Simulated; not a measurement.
## armchair GaN nanoribbon (N = 8, H edges): bands under strain

Wanted: the relaxed geometry and the bands of the armchair GaN nanoribbon (N = 8, H edges).

Program: an electronic-structure code. Level of theory: DFT PBE, plane waves, PAW; relaxation of a wire's period, in the first sound run; inputs show where later runs differ. Results are calculated unless marked as measured.

## 1. Starting point

The cell holds 20 atoms: 8 Ga, 8 N and 4 H. Cell: a = 20.865 Å, b = 7.000 Å, c = 5.550 Å, α = 90.0°, β = 90.0°, γ = 90.0°. Vacuum lies along a and b. The structure's axis is c.

Coordinates:

```xyz
20
Lattice="20.8650 0.0000 0.0000 0.0000 7.0000 0.0000 0.0000 0.0000 5.5500" Properties=species:S:1:pos:R:3
Ga    4.8250    3.5000    0.0000
Ga    8.0293    3.5000    0.0000
Ga   11.2336    3.5000    0.0000
Ga   14.4379    3.5000    0.0000
N     4.8250    3.5000    1.8500
N     8.0293    3.5000    1.8500
N    11.2336    3.5000    1.8500
N    14.4379    3.5000    1.8500
H    17.3651    3.5000    2.0100
H     3.9417    3.5000    2.3600
Ga    6.4272    3.5000    2.7750
Ga    9.6315    3.5000    2.7750
Ga   12.8358    3.5000    2.7750
Ga   16.0400    3.5000    2.7750
N     6.4272    3.5000    4.6250
N     9.6315    3.5000    4.6250
N    12.8358    3.5000    4.6250
N    16.0400    3.5000    4.6250
H     3.5000    3.5000    4.7850
H    16.9234    3.5000    5.1350
```

## 2. Relaxation of atoms and period

Band widths follow the bond lengths, so the wire is relaxed first. The atoms and the third cell vector are free; the box across stays fixed as vacuum. A Fermi-Dirac smearing is set since the result may be a metal. The pressure printed is a third of the stress's trace over the whole box, vacuum included; only the stress along the axis is relaxed.

Input file input.yaml:

```yaml
crystal:
  lattice:
    - [20.865, 0.0, 0.0]
    - [0.0, 7.0, 0.0]
    - [0.0, 0.0, 5.55]
  atoms:
    - { symbol: Ga, position: [0.231249407, 0.5, 0.0] }
    - { symbol: Ga, position: [0.384822088, 0.5, 0.0] }
    - { symbol: Ga, position: [0.538394769, 0.5, 0.0] }
    - { symbol: Ga, position: [0.69196745, 0.5, 0.0] }
    - { symbol: "N", position: [0.231249407, 0.5, 0.333333333] }
    - { symbol: "N", position: [0.384822088, 0.5, 0.333333333] }
    - { symbol: "N", position: [0.538394769, 0.5, 0.333333333] }
    - { symbol: "N", position: [0.69196745, 0.5, 0.333333333] }
    - { symbol: H, position: [0.83225817, 0.5, 0.362162162] }
    - { symbol: H, position: [0.188913154, 0.5, 0.425225225] }
    - { symbol: Ga, position: [0.308035747, 0.5, 0.5] }
    - { symbol: Ga, position: [0.461608428, 0.5, 0.5] }
    - { symbol: Ga, position: [0.61518111, 0.5, 0.5] }
    - { symbol: Ga, position: [0.768753791, 0.5, 0.5] }
    - { symbol: "N", position: [0.308035747, 0.5, 0.833333333] }
    - { symbol: "N", position: [0.461608428, 0.5, 0.833333333] }
    - { symbol: "N", position: [0.61518111, 0.5, 0.833333333] }
    - { symbol: "N", position: [0.768753791, 0.5, 0.833333333] }
    - { symbol: H, position: [0.167745028, 0.5, 0.862162162] }
    - { symbol: H, position: [0.811090044, 0.5, 0.925225225] }
kpoints:
  mp_grid: { grid: [1, 1, 15] }
scf:
  occupations: { method: fermi_dirac, width: 0.05 }
hamiltonian:
  xc: pbe
relax:
  cell: { fix: [a, b, alpha, beta, gamma] }
  max_steps: 45
  f_tol: 0.03
```

The run is started by

```console
$ dft run input.yaml --threads 4 --pin off --max-ram 16384MiB --backend cpu --events-out ev --progress --plain --runs-dir out
```

Numbers of over 12 decimals in the logs are rounded to 6 here.

The program printed:

```text
Engine: dft, aarch64-unknown-linux-gnu
Pseudopotentials: kind: paw
Pseudopotential: Ga, paw, valence charge 13, recommended cutoff 420 eV (normal), Ga.paw
Pseudopotential: N, paw, valence charge 5, recommended cutoff 420 eV (normal), N.paw
Pseudopotential: H, paw, valence charge 1, recommended cutoff 420 eV (normal), H.paw
Functional definition: PBE
  parameter kappa = 0.804
  parameter beta = 0.066725
  exchange = pbe_x(kappa = kappa, mu = beta*pi^2/3)
  correlation = pbe_c(beta = beta)
Crystal: 20 atoms, lattice volume = 810.605 Å³
Basis set: ecut = 420 eV, 15793 PW (Γ), exchange–correlation on 288×96×80 points (8 copies of the dense FFT grid, shifted against one another)
Bands: 94, of which v1, the nominal top of the filled ones, is band 74 counted from 1 (73 counted from 0)
Symmetry: 4 space group operations
Space group: Pmc21 (ITA 26), of the structure as read, at distance tolerance 9.3e-5 Å
k-points: 8 of 15 (time reversal used)
Non-local potential: Ga, projectors of the file, l = 0: 2, l = 1: 2, l = 2: 3, l = 3: 1
Non-local potential: N, projectors of the file, l = 0: 2, l = 1: 2, l = 2: 1
Non-local potential: H, projectors of the file, l = 0: 2, l = 1: 1
PAW form: soft (Blöchl's): semilocal exchange-correlation on the pseudo side does not see the compensation charge
PAW one-centre angular grid: Ga, 590 points (default); XC on 64 Gauss nodes
PAW one-centre angular grid: N, 110 points (default); XC on 64 Gauss nodes
PAW one-centre angular grid: H, 110 points (default); XC on 64 Gauss nodes
Initial density: superposition of atomic densities (neutral atoms: chi_scale 0, normalization atom), corrected by the library's trained network
Initial wavefunctions: pseudopotential atomic-orbital guess
Functional: x = pbe(κ = 0.804, μ = 0.219515), c = pbe(β = 0.066725)
SCF iter   1: F=—  HF=-33400.804045 eV  |F-HF|=—  |Δ(HF+E_count)|=         —  Δρ=2.21e-3  dr2=2.91e-2  ethr=1.77e-3  ⟨swp⟩=6.1  Hψ=3267  notcnv=0  defer=7
preconditioner: auto → Resta (q_TF=auto, 2.055 Å⁻¹)  ε∞=2.1  [insulator: Δε(μ)=2.435 eV  Ē_g=14.845 eV  σ=0.050 eV  W_gap=1.00  n_scr=110 (ndim 8)  ℏωp=15.9 eV  f_vac=0.622  D(μ)=0.00/eV (n_scr^D=0)  ε∞_Penn≈2.1  vacuum switching on, ρ_ref=1.6e-2 e/Å³]
SCF iter   2: F=—  HF=-33400.817791 eV  |F-HF|=—  |Δ(HF+E_count)|=   1.37e-2  Δρ=9.49e-4  dr2=5.92e-3  ethr=1.97e-5  ⟨swp⟩=2.0  Hψ=1175  notcnv=0  defer=113
SCF iter   3: F=—  HF=-33400.823265 eV  |F-HF|=—  |Δ(HF+E_count)|=   5.47e-3  Δρ=5.13e-4  dr2=1.62e-3  ethr=4.00e-6  ⟨swp⟩=2.0  Hψ=1028  notcnv=0  defer=113
SCF iter   4: F=—  HF=-33400.824016 eV  |F-HF|=—  |Δ(HF+E_count)|=   7.51e-4  Δρ=1.21e-4  dr2=1.38e-4  ethr=1.10e-6  ⟨swp⟩=2.1  Hψ=1271  notcnv=0  defer=113
SCF iter   5: F=—  HF=-33400.824016 eV  |F-HF|=—  |Δ(HF+E_count)|=   1.17e-7  Δρ=6.17e-5  dr2=3.34e-5  ethr=9.34e-8  ⟨swp⟩=2.1  Hψ=1216  notcnv=0  defer=113
SCF iter   6: F=—  HF=-33400.823996 eV  |F-HF|=—  |Δ(HF+E_count)|=   2.05e-5  Δρ=1.87e-5  dr2=2.52e-6  ethr=2.26e-8  ⟨swp⟩=2.0  Hψ=994  notcnv=0  defer=113
SCF iter   7: F=—  HF=-33400.824000 eV  |F-HF|=—  |Δ(HF+E_count)|=   4.39e-6  Δρ=6.58e-6  dr2=2.61e-7  ethr=1.70e-9  ⟨swp⟩=2.0  Hψ=1260  notcnv=0  defer=113
SCF iter   8: F=-33400.824001 eV  HF=-33400.824001 eV  |F-HF|=4.33e-8  |Δ(HF+E_count)|=   2.82e-7  Δρ=1.61e-6  dr2=1.53e-8  ethr=6.76e-11  ⟨swp⟩=4.8  Hψ=2568  notcnv=0
SCF 1 converged in 8 iterations: F = -33400.824001 eV  dr2 = 1.53e-8
  greatest PAW one-centre occupation: 0.996 electrons in one spin orbital (limit 2), on the Ga atom at site 13 (counted from 0), in its partial waves of l = 2
relax step   1: F+E_penalty+E_count = -33400.82400066 eV  Δ(F+E_penalty+E_count) = +0.000e0 eV  max|allowed force component| = 5.316e-1 eV/Å  Δτ_max = 0.0000 Å  P = +0.214 GPa  Ω = 810.605 Å³  fix = [a, b, alpha, beta, gamma]  reactions: a +0.203, b +0.221 GPa  (8 SCF iters, dr2 threshold 1.00e-7 eV, accepted)
Crystal: 20 atoms, lattice volume = 812.075 Å³
Basis set: ecut = 420 eV, 15817 PW (Γ), exchange–correlation on 288×96×80 points (8 copies of the dense FFT grid, shifted against one another)
Initial density: handed on by an earlier stage of this run
Initial wavefunctions: those handed on with the density
iter 1 solved again at ethr=5.70e-5 eV; its pass at ethr=3.10e-3 eV (dr2=8.43e-2 eV) is discarded
SCF iter   1: F=—  HF=-33400.932805 eV  |F-HF|=—  |Δ(HF+E_count)|=         —  Δρ=3.77e-3  dr2=8.52e-2  ethr=5.70e-5  ⟨swp⟩=3.2  Hψ=3079  notcnv=0
preconditioner: auto → Resta (q_TF=auto, 2.054 Å⁻¹)  ε∞=2.1  [insulator: Δε(μ)=2.494 eV  Ē_g=14.822 eV  σ=0.050 eV  W_gap=1.00  n_scr=110 (ndim 8)  ℏωp=15.9 eV  f_vac=0.623  D(μ)=0.00/eV (n_scr^D=0)  ε∞_Penn≈2.1  vacuum switching on, ρ_ref=1.6e-2 e/Å³]
SCF iter   2: F=—  HF=-33400.911186 eV  |F-HF|=—  |Δ(HF+E_count)|=   2.16e-2  Δρ=1.80e-3  dr2=1.38e-2  ethr=5.70e-5  ⟨swp⟩=2.1  Hψ=1120  notcnv=0
SCF iter   3: F=—  HF=-33400.909823 eV  |F-HF|=—  |Δ(HF+E_count)|=   1.36e-3  Δρ=7.98e-4  dr2=5.20e-3  ethr=9.34e-6  ⟨swp⟩=2.1  Hψ=1340  notcnv=0
SCF iter   4: F=—  HF=-33400.908869 eV  |F-HF|=—  |Δ(HF+E_count)|=   9.54e-4  Δρ=2.25e-4  dr2=2.74e-4  ethr=3.51e-6  ⟨swp⟩=2.0  Hψ=1342  notcnv=0
SCF iter   5: F=—  HF=-33400.908814 eV  |F-HF|=—  |Δ(HF+E_count)|=   5.50e-5  Δρ=7.11e-5  dr2=3.40e-5  ethr=1.85e-7  ⟨swp⟩=2.0  Hψ=1055  notcnv=0
SCF iter   6: F=—  HF=-33400.908817 eV  |F-HF|=—  |Δ(HF+E_count)|=   2.37e-6  Δρ=2.50e-5  dr2=4.51e-6  ethr=2.30e-8  ⟨swp⟩=2.0  Hψ=1322  notcnv=0
SCF iter   7: F=-33400.908818 eV  HF=-33400.908818 eV  |F-HF|=1.73e-7  |Δ(HF+E_count)|=   7.51e-7  Δρ=8.51e-6  dr2=4.70e-7  ethr=1.35e-9  ⟨swp⟩=5.0  Hψ=2325  notcnv=0
SCF 2 converged in 7 iterations: F = -33400.908818 eV  dr2 = 4.70e-7
  greatest PAW one-centre occupation: 0.996 electrons in one spin orbital (limit 2), on the Ga atom at site 0 (counted from 0), in its partial waves of l = 2
relax step   2: F+E_penalty+E_count = -33400.90881769 eV  Δ(F+E_penalty+E_count) = -8.482e-2 eV  max|allowed force component| = 2.394e-1 eV/Å  Δτ_max = 0.0560 Å  P = +0.105 GPa  Ω = 812.075 Å³  energy of the carried Pulay correction = -1.081e-3 eV  fix = [a, b, alpha, beta, gamma]  reactions: a +0.069, b +0.220 GPa  (7 SCF iters, dr2 threshold 2.00e-6 eV, accepted)
Crystal: 20 atoms, lattice volume = 813.320 Å³
Basis set: ecut = 420 eV, 15837 PW (Γ), exchange–correlation on 288×96×80 points (8 copies of the dense FFT grid, shifted against one another)
iter 1 solved again at ethr=1.21e-5 eV; its pass at ethr=3.10e-3 eV (dr2=1.79e-2 eV) is discarded
SCF iter   1: F=—  HF=-33400.922045 eV  |F-HF|=—  |Δ(HF+E_count)|=         —  Δρ=1.56e-3  dr2=1.50e-2  ethr=1.21e-5  ⟨swp⟩=2.0  Hψ=2984  notcnv=0
preconditioner: auto → Resta (q_TF=auto, 2.054 Å⁻¹)  ε∞=2.1  [insulator: Δε(μ)=2.497 eV  Ē_g=14.810 eV  σ=0.050 eV  W_gap=1.00  n_scr=110 (ndim 8)  ℏωp=15.8 eV  f_vac=0.623  D(μ)=0.00/eV (n_scr^D=0)  ε∞_Penn≈2.1  vacuum switching on, ρ_ref=1.6e-2 e/Å³]
SCF iter   2: F=—  HF=-33400.918314 eV  |F-HF|=—  |Δ(HF+E_count)|=   3.73e-3  Δρ=7.04e-4  dr2=2.25e-3  ethr=1.02e-5  ⟨swp⟩=2.0  Hψ=960  notcnv=0
SCF iter   3: F=—  HF=-33400.918146 eV  |F-HF|=—  |Δ(HF+E_count)|=   1.68e-4  Δρ=3.56e-4  dr2=1.04e-3  ethr=1.52e-6  ⟨swp⟩=2.2  Hψ=1344  notcnv=0
SCF iter   4: F=—  HF=-33400.917896 eV  |F-HF|=—  |Δ(HF+E_count)|=   2.50e-4  Δρ=9.15e-5  dr2=4.09e-5  ethr=7.01e-7  ⟨swp⟩=2.0  Hψ=1339  notcnv=0
SCF iter   5: F=—  HF=-33400.917903 eV  |F-HF|=—  |Δ(HF+E_count)|=   7.26e-6  Δρ=3.01e-5  dr2=7.05e-6  ethr=2.77e-8  ⟨swp⟩=2.0  Hψ=1101  notcnv=0
SCF iter   6: F=-33400.917903 eV  HF=-33400.917904 eV  |F-HF|=5.85e-7  |Δ(HF+E_count)|=   3.48e-7  Δρ=1.24e-5  dr2=1.31e-6  ethr=1.35e-9  ⟨swp⟩=5.0  Hψ=2678  notcnv=0
SCF 3 converged in 6 iterations: F = -33400.917903 eV  dr2 = 1.31e-6
relax step   3: F+E_penalty+E_count = -33400.91790301 eV  Δ(F+E_penalty+E_count) = -9.085e-3 eV  max|allowed force component| = 5.361e-2 eV/Å  Δτ_max = 0.0238 Å  P = +0.072 GPa  Ω = 813.320 Å³  energy of the carried Pulay correction = -1.995e-3 eV  fix = [a, b, alpha, beta, gamma]  reactions: a +0.023, b +0.219 GPa  (6 SCF iters, dr2 threshold 2.00e-6 eV, accepted)
[...]
relax step   4: F+E_penalty+E_count = -33400.91818428 eV  Δ(F+E_penalty+E_count) = -2.813e-4 eV  max|allowed force component| = 1.194e-2 eV/Å  Δτ_max = 0.0055 Å  P = +0.072 GPa  Ω = 813.497 Å³  energy of the carried Pulay correction = -2.124e-3 eV  fix = [a, b, alpha, beta, gamma]  reactions: a +0.000, b +0.218 GPa  (5 SCF iters, dr2 threshold 1.80e-7 eV, accepted)
Initial wavefunctions: pseudopotential atomic-orbital guess (no wavefunctions were taken with the density)
iter 1 solved again at ethr=8.90e-8 eV; its pass at ethr=3.10e-3 eV (dr2=1.32e-4 eV) is discarded
SCF iter   1: F=—  HF=-33400.915940 eV  |F-HF|=—  |Δ(HF+E_count)|=         —  Δρ=7.07e-5  dr2=1.11e-6  ethr=8.90e-8  ⟨swp⟩=4.1  Hψ=5636  notcnv=0
preconditioner: auto → Resta (q_TF=auto, 2.054 Å⁻¹)  ε∞=2.1  [insulator: Δε(μ)=2.506 eV  Ē_g=14.809 eV  σ=0.050 eV  W_gap=1.00  n_scr=110 (ndim 8)  ℏωp=15.8 eV  f_vac=0.623  D(μ)=0.00/eV (n_scr^D=0)  ε∞_Penn≈2.1  vacuum switching on, ρ_ref=1.6e-2 e/Å³]
SCF iter   2: F=—  HF=-33400.918699 eV  |F-HF|=—  |Δ(HF+E_count)|=   2.76e-3  Δρ=3.54e-5  dr2=2.85e-7  ethr=7.52e-10  ⟨swp⟩=3.0  Hψ=1538  notcnv=0
SCF iter   3: F=—  HF=-33400.919916 eV  |F-HF|=—  |Δ(HF+E_count)|=   1.22e-3  Δρ=8.61e-6  dr2=8.88e-8  ethr=1.93e-10  ⟨swp⟩=3.0  Hψ=1497  notcnv=0
SCF iter   4: F=—  HF=-33400.920015 eV  |F-HF|=—  |Δ(HF+E_count)|=   9.95e-5  Δρ=1.14e-6  dr2=8.72e-9  ethr=6.00e-11  ⟨swp⟩=3.0  Hψ=1442  notcnv=0
SCF iter   5: F=—  HF=-33400.920017 eV  |F-HF|=—  |Δ(HF+E_count)|=   1.95e-6  Δρ=7.28e-7  dr2=4.98e-9  ethr=5.89e-12  ⟨swp⟩=3.0  Hψ=1406  notcnv=0
SCF iter   6: F=—  HF=-33400.920018 eV  |F-HF|=—  |Δ(HF+E_count)|=   2.35e-7  Δρ=1.75e-7  dr2=2.36e-10  ethr=3.36e-12  ⟨swp⟩=2.0  Hψ=1131  notcnv=0
SCF iter   7: F=-33400.920018 eV  HF=-33400.920018 eV  |F-HF|=7.28e-11  |Δ(HF+E_count)|=   2.54e-8  Δρ=5.79e-8  dr2=2.12e-11  ethr=1.00e-12  ⟨swp⟩=5.0  Hψ=2286  notcnv=0
SCF 5 converged in 7 iterations: F = -33400.920018 eV  dr2 = 2.12e-11
relax step   5: F+E_penalty+E_count = -33400.92001768 eV  Δ(F+E_penalty+E_count) = -1.833e-3 eV  max|allowed force component| = 1.207e-2 eV/Å  Δτ_max = 0.0000 Å  P = +0.075 GPa  Ω = 813.497 Å³  fix = [a, b, alpha, beta, gamma]  reactions: a -0.003, b +0.231 GPa  stress off target by 1.57e-3 GPa on what of the cell is left free  SCF on the basis re-selected at this cell (its energy is not comparable with the rows above)  (7 SCF iters)
basis re-selected at this cell: Δ(F+E_penalty+E_count) = -1.833e-3 eV, ΔP = +0.003 GPa vs the last step (what re-selecting the basis moved, of the pressure what is left beyond the Pulay correction that the steps carried, after the strain that the cell walked since its last selection, with what the two solves' SCF thresholds leave and, on support functions, any second-order correction that the steps lacked; it is no m [...]
SCF converged after 7 iterations
Free energy (F): -33400.920018 eV
Harris-Foulkes:  -33400.920018 eV  (|F-HF|=7.28e-11)
Internal energy: -33400.920018 eV  (E = F + TS)
E sigma→0 (E₀):  -33400.920018 eV
Fermi energy:    -0.675126 eV
--- Per-component energies (eV) ---
  E_band       = -1703.141961
  E_kinetic    = 2012.121115
  E_local      = -57052.129459  (includes V_loc(G=0)·N_el)
  E_nonlocal   = 3785.981248
  E_hartree    = 27062.476101
  E_xc         = -1057.042570
  E_vxc        = -1104.832601  (∫ρ·V_xc dr)
  E_paw        = -16946.200527  (= ΣΔE_a)
  E_vpaw       = -3469.229178  (= ΣTr[D̂ρ^β])
  E_aug_tail   = -0.005319  (compensation charges beyond the density's cutoff)
  E_ewald      = 8793.879394
  E_smearing   = -0.000000  (= −TS)
  E_closure    = 0.000000  (closes the sum)
  Σ components = -33400.920018   (vs F -33400.920018, Δ=0.00e0)
--- Forces (eV/Å), atoms counted from 1 ---
  atom   1  Ga    -0.00685545     0.00000000    -0.00167253
  atom   2  Ga    -0.00414054     0.00000000     0.00109028
  atom   3  Ga    -0.00285986     0.00000000    -0.00091384
  atom   4  Ga     0.00134113    -0.00000000    -0.00365545
  atom   5  N     -0.00108024     0.00000000     0.01207328
  atom   6  N      0.00132133    -0.00000000     0.00074711
  atom   7  N      0.00057286    -0.00000000    -0.00016578
  atom   8  N     -0.00222367     0.00000000     0.00096253
  atom   9  H     -0.00137716     0.00000000     0.00043920
  atom  10  H      0.00687059    -0.00000000    -0.00890539
  atom  11  Ga    -0.00134113     0.00000000    -0.00365545
  atom  12  Ga     0.00285986    -0.00000000    -0.00091384
  atom  13  Ga     0.00414054    -0.00000000     0.00109028
  atom  14  Ga     0.00685545    -0.00000000    -0.00167253
  atom  15  N      0.00222367    -0.00000000     0.00096253
  atom  16  N     -0.00057286     0.00000000    -0.00016578
  atom  17  N     -0.00132133     0.00000000     0.00074711
  atom  18  N      0.00108024    -0.00000000     0.01207328
  atom  19  H      0.00137716    -0.00000000     0.00043920
  atom  20  H     -0.00687059     0.00000000    -0.00890539
  max |Σ_I F_I| component: 1.19e-6 eV/Å
--- Stress (GPa, compression-positive) ---
       -0.003398      -0.000000      -0.000000
       -0.000000       0.231393      -0.000000
       -0.000000      -0.000000      -0.001572
  P = ⅓ Tr σ = 0.0755 GPa (0.755 kbar)
--- Relaxed structure (4 steps of the walk, 4 accepted, 1 SCFs on fresh bases) ---
  F+E_penalty+E_count = -33400.92001768 eV   max|allowed force component| = 1.207e-2 eV/Å   (the final SCF, on the basis selected at the relaxed cell)
  cell:  # Å, volume = 813.4966 Å³
    - [20.865, 0.0, 0.0]
    - [0.0, 7.0, 0.0]
    - [0.0, 0.0, 5.569796]
  atoms:
    - { symbol: Ga, position: [0.229407, 0.500000, -0.0035363] }
    - { symbol: Ga, position: [0.384334, 0.500000, 0.0036948] }
    - { symbol: Ga, position: [0.538200, 0.500000, 0.0034292] }
    - { symbol: Ga, position: [0.691697, 0.500000, 0.00441688] }
    - { symbol: N, position: [0.234113, 0.500000, 0.325022] }
    - { symbol: N, position: [0.384927, 0.500000, 0.336601] }
    - { symbol: N, position: [0.538733, 0.500000, 0.336623] }
    - { symbol: N, position: [0.692787, 0.500000, 0.336957] }
    - { symbol: H, position: [0.835605, 0.500000, 0.359559] }
    - { symbol: H, position: [0.192064, 0.500000, 0.417954] }
    - { symbol: Ga, position: [0.308303, 0.500000, 0.504417] }
    - { symbol: Ga, position: [0.461800, 0.500000, 0.503429] }
    - { symbol: Ga, position: [0.615666, 0.500000, 0.503695] }
    - { symbol: Ga, position: [0.770593, 0.500000, 0.496464] }
    - { symbol: N, position: [0.307213, 0.500000, 0.836957] }
    - { symbol: N, position: [0.461267, 0.500000, 0.836623] }
    - { symbol: N, position: [0.615073, 0.500000, 0.836601] }
    - { symbol: N, position: [0.765887, 0.500000, 0.825022] }
    - { symbol: H, position: [0.164395, 0.500000, 0.859559] }
    - { symbol: H, position: [0.807936, 0.500000, 0.917954] }
```

Wall time 83 s (4 threads of Arm Neoverse V1, shared host); peak memory 1.8 GiB.

Step by step:

| step | energy less that of the first step (eV) | largest force component (eV/Å) | pressure (GPa) | volume (Å³) |
| --- | --- | --- | --- | --- |
| 1 | 0.0000 | 0.5316 | 0.21 | 810.61 |
| 2 | -0.0848 | 0.2394 | 0.11 | 812.08 |
| 3 | -0.0939 | 0.0536 | 0.07 | 813.32 |
| 4 | -0.0942 | 0.0119 | 0.07 | 813.50 |
| 5* | -0.0960 | 0.0121 | 0.08 | 813.50 |

Relaxation steps marked * repeat the geometry before them on a plane-wave basis chosen anew for their cell, so energy and pressure can jump there.

Forces are held to the 4 operations that the run works with; a distortion that breaks them can't arise in this run.

| cell as run | before | after | change |
| --- | --- | --- | --- |
| c (Å) | 5.550 | 5.570 | +0.4 % |

The atoms that moved most (Å, along periodic axes as changes of fractional coordinates times the final cell, across vacuum about the mean position):

| atom | dx | dy | dz | length |
| --- | --- | --- | --- | --- |
| H20 | -0.066 | 0.000 | -0.040 | 0.077 |
| H10 | 0.066 | 0.000 | -0.040 | 0.077 |
| N18 | -0.060 | 0.000 | -0.046 | 0.076 |
| N5 | 0.060 | 0.000 | -0.046 | 0.076 |
| H19 | -0.070 | 0.000 | -0.015 | 0.071 |
| H9 | 0.070 | 0.000 | -0.015 | 0.071 |
| Ga1 | -0.038 | 0.000 | -0.020 | 0.043 |
| Ga14 | 0.038 | 0.000 | -0.020 | 0.043 |

The relaxed structure:

```cif
data_structure
_symmetry_space_group_name_H-M 'P 1'
_symmetry_Int_Tables_number 1
_cell_length_a 20.8650
_cell_length_b 7.0000
_cell_length_c 5.5698
_cell_angle_alpha 90.000
_cell_angle_beta 90.000
_cell_angle_gamma 90.000
_cell_volume 813.50
loop_
_atom_site_label
_atom_site_type_symbol
_atom_site_fract_x
_atom_site_fract_y
_atom_site_fract_z
_atom_site_occupancy
Ga1 Ga 0.22941 0.50000 0.99646 1
Ga2 Ga 0.38433 0.50000 0.00369 1
Ga3 Ga 0.53820 0.50000 0.00343 1
Ga4 Ga 0.69170 0.50000 0.00442 1
N5 N 0.23411 0.50000 0.32502 1
N6 N 0.38493 0.50000 0.33660 1
N7 N 0.53873 0.50000 0.33662 1
N8 N 0.69279 0.50000 0.33696 1
H9 H 0.83561 0.50000 0.35956 1
H10 H 0.19206 0.50000 0.41795 1
Ga11 Ga 0.30830 0.50000 0.50442 1
Ga12 Ga 0.46180 0.50000 0.50343 1
Ga13 Ga 0.61567 0.50000 0.50369 1
Ga14 Ga 0.77059 0.50000 0.49646 1
N15 N 0.30721 0.50000 0.83696 1
N16 N 0.46127 0.50000 0.83662 1
N17 N 0.61507 0.50000 0.83660 1
N18 N 0.76589 0.50000 0.82502 1
H19 H 0.16439 0.50000 0.85956 1
H20 H 0.80794 0.50000 0.91795 1
```

This step gave:

```yaml
cell_length_along_the_wire: 5.570 Å
```

The cell's length comes to 5.570 Å with spin left out.

(Part 1 of 3 ends here.)

[Logs are printed without paths, hosts, clocks, repeated set-up lines and the standing remarks that a program may print on its own settings, such as how far it seeks lower states.]

[Hosts, paths, dates, database ids (printed as entryN), source tags and the programs' standing remarks are cut or masked in the printed files.]
